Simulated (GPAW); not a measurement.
## Cl/Ir(100): work function by functional and basis

The cell holds 5 atoms: 4 Ir and 1 Cl. Its edges and angles: a = 2.715 Å, b = 2.715 Å, c = 21.440 Å, α = 90.0°, β = 90.0°, γ = 90.0°. Vacuum lies along c.

```xyz
5
Lattice="2.7153 0.0000 0.0000 0.0000 2.7153 0.0000 0.0000 0.0000 21.4404" Properties=species:S:1:pos:R:3
Ir    1.3576    1.3576    7.0000
Ir    0.0000    0.0000    8.9200
Ir    1.3576    1.3576   10.8830
Ir    0.0000    0.0000   12.7628
Cl    1.3576    1.3576   14.7268
```

```yaml
method: GPAW, PAW setups; slab in vacuum (and 2 further levels or steps)
program: GPAW 26.7.0
settings_of_one_run: mode pw, cutoff 400 eV, PBE, k mesh (12, 12), fermi-dirac smearing, smearing width 0.1 eV, nbands 160, dipole on, probe 4.8 Å
cost: 9 runs, 60 min in all on 1 thread of Arm Neoverse V2, shared host (the runs of this entry)
notes: This run has no spin polarisation, although Ir can carry a moment. The in-plane lattice was kept as typed, which isn’t the functional’s own and leaves some strain; spin-orbit coupling and temperature are left out.
work_function_upper_and_lower_face: 5.310 and 5.573 eV
dipole_along_the_normal: 0.0108 e Å
```

With plane waves and PBE the work function is 5.31 eV on the upper face and 5.57 eV on the lower. The two faces differ by 0.26 eV, the step that the slab's dipole makes (e p/(ε0 A) gives 0.27 eV), so the dipole layer is needed.

[Logs are printed without paths, hosts, clocks, repeated set-up lines and the standing remarks that a program may print on its own settings, such as how far it seeks lower states.]

[Hosts, paths, dates, database ids (printed as entryN), source tags and the programs' standing remarks are cut or masked in the printed files.]
